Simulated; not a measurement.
Entries from a set of simulations; values are calculated unless marked as measured.

```xyz
4
Lattice="4.375 0.000 0.000 -2.187 3.789 0.000 0.000 0.000 7.204" Properties=species:S:1:pos:R:3 pbc="T T T" subject="SiPb (model cell, started as wurtzite): relaxing the cell for a phonon run" method="DFT r2SCAN, scalar-relativistic, plane waves, PAW" program="unnamed code" settings_of_one_run="cutoff 500 eV, 12×12×6 k-mesh, Methfessel-Paxton occupations, smearing width 0.2 eV" cost="4 runs, 2 min in all on 4 threads of Arm Neoverse V1, shared host (the runs of this entry)" notes="The structure was built from a prototype and need not be the compound’s stable phase. Spin-orbit coupling is left out, which can matter for the heavy elements here. The starting cell was built on a prototype and not taken from a measurement, so the phase need not exist." space_group_after_relaxation_within_0p01_a="P6_3mc" lattice_constant_a="4.375 Å" lattice_constant_b="4.375 Å" lattice_constant_c="7.204 Å" volume_per_atom="29.8 Å³"
Pb    0.000    2.526    0.002
Pb    2.187    1.263    3.604
Si    0.000    2.526    2.700
Si    2.187    1.263    6.302
```

[Logs are printed without paths, hosts, clocks, repeated set-up lines and the standing remarks that a program may print on its own settings, such as how far it seeks lower states.]

[Hosts, paths, dates, database ids (printed as entryN), source tags and the programs' standing remarks are cut or masked in the printed files.]
